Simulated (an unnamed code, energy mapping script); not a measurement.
# NaTiS2 in the alpha-NaFeO2 structure: J from the energies of magnetic orders, part 2 of 2

How strongly do the moments of NaTiS2 in the alpha-NaFeO2 structure couple under PBEsol+U (0.99 eV)? The plan is to run several orders and fit a Heisenberg model.

PBEsol with U = 0.99 eV on Ti d, ortho-atomic projectors; plane waves, U on orthogonalised atomic orbitals unless named otherwise, collinear spin, no spin–orbit coupling.

So far. Step 7 (Order 4: uncompensated ++−, cell B of 12 atoms): The run ends ferrimagnetic, 41.90 meV a magnetic atom above the parallel order of its cell, a difference that unlike orbital or electronic states can set, not exchange alone (energies taken at zero occupation width, not the printed F). Step 8 (Order 5: parallel, cell C of 8 atoms): The run ends ferromagnetic.

In doubt: warnings of the run leave room for a lower electronic state (step 11), so energies may not be the lowest and differences between runs may mislead.

## (9) Run 6 (compensated +−; cell C, 8 atoms)

This order reverses 0 of the 6 neighbours at 3.59 Å and 6 of the 6 neighbours at 6.74 Å, counted for an average magnetic atom.

Input file input.yaml:

```yaml
crystal:
  lattice:
    - [1.796319941, -3.111317403, 0.0]
    - [3.592639882, 0.0, 0.0]
    - [1.796319941, -1.037105801, 12.818855598]
  atoms:
    - { symbol: Na, position: [0.0, 0.0, 0.0] }
    - { symbol: Na, position: [0.5, 0.5, 0.5] }
    - { symbol: Ti, position: [0.75, 0.75, 0.75], spin: 1.0 }
    - { symbol: Ti, position: [0.25, 0.25, 0.25], spin: -1.0 }
    - { symbol: S, position: [0.880667455, 0.880667455, 0.357997635] }
    - { symbol: S, position: [0.380667455, 0.380667455, 0.857997635] }
    - { symbol: S, position: [0.619332545, 0.619332545, 0.142002365] }
    - { symbol: S, position: [0.119332545, 0.119332545, 0.642002365] }
magnetization:
  spin_polarized: true
kpoints:
  mp_grid: { grid: [7, 7, 7] }
hamiltonian:
  xc: pbesol
  hubbard:
    sites:
      - { species: Ti, l: d, u_eff: 0.99 }
      - { site: 2, l: d, u_eff: 0.99, starting_ns: [{ spin: up, occupation_matrix: ti2_major }, { spin: down, occupation_matrix: ti2_minor }] }
      - { site: 3, l: d, u_eff: 0.99, starting_ns: [{ spin: up, occupation_matrix: ti2_minor }, { spin: down, occupation_matrix: ti2_major }] }
    projectors: ortho-atomic
    occupation_matrices:
      ti2_major:
        matrix:
          - [0.432, 0.0, 0.0, 0.0, 0.0]
          - [0.0, 0.405, 0.0, 0.0, 0.052]
          - [0.0, 0.0, 0.405, 0.052, 0.0]
          - [0.0, 0.0, 0.052, 0.313, 0.0]
          - [0.0, 0.052, 0.0, 0.0, 0.313]
      ti2_minor:
        matrix:
          - [0.092, 0.0, 0.0, 0.0, 0.0]
          - [0.0, 0.216, 0.0, 0.0, -0.085]
          - [0.0, 0.0, 0.216, -0.085, 0.0]
          - [0.0, 0.0, -0.085, 0.168, 0.0]
          - [0.0, -0.085, 0.0, 0.0, 0.168]
scf:
  occupations: { method: fermi_dirac, width: 0.05 }
output:
  eigenvalues: true
```

Started as:

```
> dft run input.yaml --threads 4 --pin off --max-ram 8192MiB --backend cpu --events-out ev --progress --plain --runs-dir out
```

The job ended after 13 s (4 threads of Arm Neoverse V2, shared host; peak memory 0.81 GiB; 52 s of CPU time).

The run ends antiferromagnetic, 1.35 meV a magnetic atom below the parallel order of its cell, a difference that unlike orbital or electronic states can set, not exchange alone (energies taken at zero occupation width, not the printed F).

## (10) Run 7 (parallel; cell D, 8 atoms)

A new cell needs its own zero of energy.

This run holds the same structure in another cell (b 3.593 → 6.223 Å, c 12.986 → 6.737 Å, α 82.0 → 107.9°, β 82.0 → 90.0°, γ 60.0 → 90.0°).

Input file input.yaml:

```yaml
crystal:
  lattice:
    - [-1.796319941, 3.111317403, 0.0]
    - [-5.388959823, -3.111317403, 0.0]
    - [1.796319941, 1.037105801, 6.409427799]
  atoms:
    - { symbol: Na, position: [0.5, 0.5, 0.0] }
    - { symbol: Na, position: [0.0, 0.0, 0.0] }
    - { symbol: Ti, position: [0.5, 0.0, 0.5], spin: 1.0 }
    - { symbol: Ti, position: [0.0, 0.5, 0.5], spin: 1.0 }
    - { symbol: S, position: [0.5, 0.73866509, 0.71599527] }
    - { symbol: S, position: [0.0, 0.23866509, 0.71599527] }
    - { symbol: S, position: [0.5, 0.26133491, 0.28400473] }
    - { symbol: S, position: [0.0, 0.76133491, 0.28400473] }
magnetization:
  spin_polarized: true
kpoints:
  mp_grid: { grid: [6, 4, 4] }
hamiltonian:
  xc: pbesol
  hubbard:
    sites:
      - { species: Ti, l: d, u_eff: 0.99 }
      - { site: 2, l: d, u_eff: 0.99, starting_ns: [{ spin: up, occupation_matrix: ti2_major }, { spin: down, occupation_matrix: ti2_minor }] }
      - { site: 3, l: d, u_eff: 0.99, starting_ns: [{ spin: up, occupation_matrix: ti2_major }, { spin: down, occupation_matrix: ti2_minor }] }
    projectors: ortho-atomic
    occupation_matrices:
      ti2_major:
        matrix:
          - [0.432, 0.0, 0.0, 0.0, 0.0]
          - [0.0, 0.405, 0.0, 0.0, 0.052]
          - [0.0, 0.0, 0.405, 0.052, 0.0]
          - [0.0, 0.0, 0.052, 0.313, 0.0]
          - [0.0, 0.052, 0.0, 0.0, 0.313]
      ti2_minor:
        matrix:
          - [0.092, 0.0, 0.0, 0.0, 0.0]
          - [0.0, 0.216, 0.0, 0.0, -0.085]
          - [0.0, 0.0, 0.216, -0.085, 0.0]
          - [0.0, 0.0, -0.085, 0.168, 0.0]
          - [0.0, -0.085, 0.0, 0.0, 0.168]
scf:
  occupations: { method: fermi_dirac, width: 0.05 }
output:
  eigenvalues: true
```

Run time: 9.2 s. Hardware: 4 threads; peak memory 0.76 GiB; 36 s of CPU time.

The run ends ferromagnetic. For each magnetic atom its energy differs from the parallel run of the first cell by 1.03 meV, an error that one common reference would have brought in.

## (11) Run 8 (compensated +−; cell D, 8 atoms)

This order reverses 4 of the 6 neighbours at 3.59 Å and 4 of the 6 neighbours at 6.74 Å, counted for an average magnetic atom.

input.yaml, as its differences from that of step 10:

```diff
@@ -9,3 +9,3 @@
     - { symbol: Ti, position: [0.5, 0.0, 0.5], spin: 1.0 }
-    - { symbol: Ti, position: [0.0, 0.5, 0.5], spin: 1.0 }
+    - { symbol: Ti, position: [0.0, 0.5, 0.5], spin: -1.0 }
     - { symbol: S, position: [0.5, 0.73866509, 0.71599527] }
@@ -24,3 +24,3 @@
       - { site: 2, l: d, u_eff: 0.99, starting_ns: [{ spin: up, occupation_matrix: ti2_major }, { spin: down, occupation_matrix: ti2_minor }] }
-      - { site: 3, l: d, u_eff: 0.99, starting_ns: [{ spin: up, occupation_matrix: ti2_major }, { spin: down, occupation_matrix: ti2_minor }] }
+      - { site: 3, l: d, u_eff: 0.99, starting_ns: [{ spin: up, occupation_matrix: ti2_minor }, { spin: down, occupation_matrix: ti2_major }] }
     projectors: ortho-atomic
```

The job ended after 2 min (4 threads; peak memory 1.5 GiB).

The run ends ferromagnetic, not as typed: a moment turned or collapsed in the SCF or in the program's search for a lower state.

## (12) From energies to couplings

Each energy difference is a sum of couplings weighted by the pairs that the order reverses. A few near shells are fitted to the differences by least squares. Energies are those extrapolated to zero occupation width, not the free energies F.

Energies from the parallel order of the same cell:

```csv
order,atoms,energy (meV a magnetic atom),moments (μB),moments kept as typed,"opposed neighbours at 3.59, 6.74 Å"
parallel in cell A,8,0.00,0.75,yes,"0, 0"
compensated +− in cell A (typed; ended ferromagnetic),8,0.00,0.75,no,"4, 2"
parallel in cell B,12,0.00,0.75,yes,"0, 0"
uncompensated ++− in cell B,12,41.90,0.50 to 0.66,yes,"2.67, 2.67"
parallel in cell C,8,0.00,0.75,yes,"0, 0"
compensated +− in cell C,8,-1.35,0.75,yes,"0, 6"
parallel in cell D,8,0.00,0.75,yes,"0, 0"
compensated +− in cell D (typed; ended ferromagnetic),8,0.00,0.75,no,"4, 4"
```

The Heisenberg fit (each pair counts twice, positive J is ferromagnetic):

```csv
pair,distance (Å),neighbours,J (meV)
Ti–Ti,3.59,6,7.97
Ti–Ti,6.74,6,-0.113
```

## (13) Outcome

| Property | Result |
| --- | --- |
| couplings | not to be trusted |

**Reading.** Between the runs the occupations of the corrected shell change by more than 0.2 electrons in one orbital, or the parallel runs differ in their moments. Whether a run was caught in another orbital state or the shell answers to the reversal itself, the energy differences hold more than the exchange of fixed moments, so a Heisenberg reading is in doubt. The cell was built from a prototype and relaxed; a distortion that needs a larger cell, or another structure that the compound may prefer, is not captured.

1 further run of the session is left out of this account and of its counts and ranges: runs hit by known faults of a program or its files, repeats, responses too ill-conditioned to give a U, cells squeezed past sense, harmless faults, or fits whose shells could not be counted again from the structure.

[Logs and program files are shortened in this print: banners, set-up blocks, solver, clock and traceback lines can be left out without a mark of their own.]

[Logs are printed without paths, hosts, clocks, repeated set-up lines and the standing remarks that a program may print on its own settings, such as how far it seeks lower states.]

[Hosts, paths, dates, database ids (printed as entryN), source tags and the programs' standing remarks are cut or masked in the printed files.]

[Where a cell is said to come from a database of computed structures, the database is the Materials Project.]
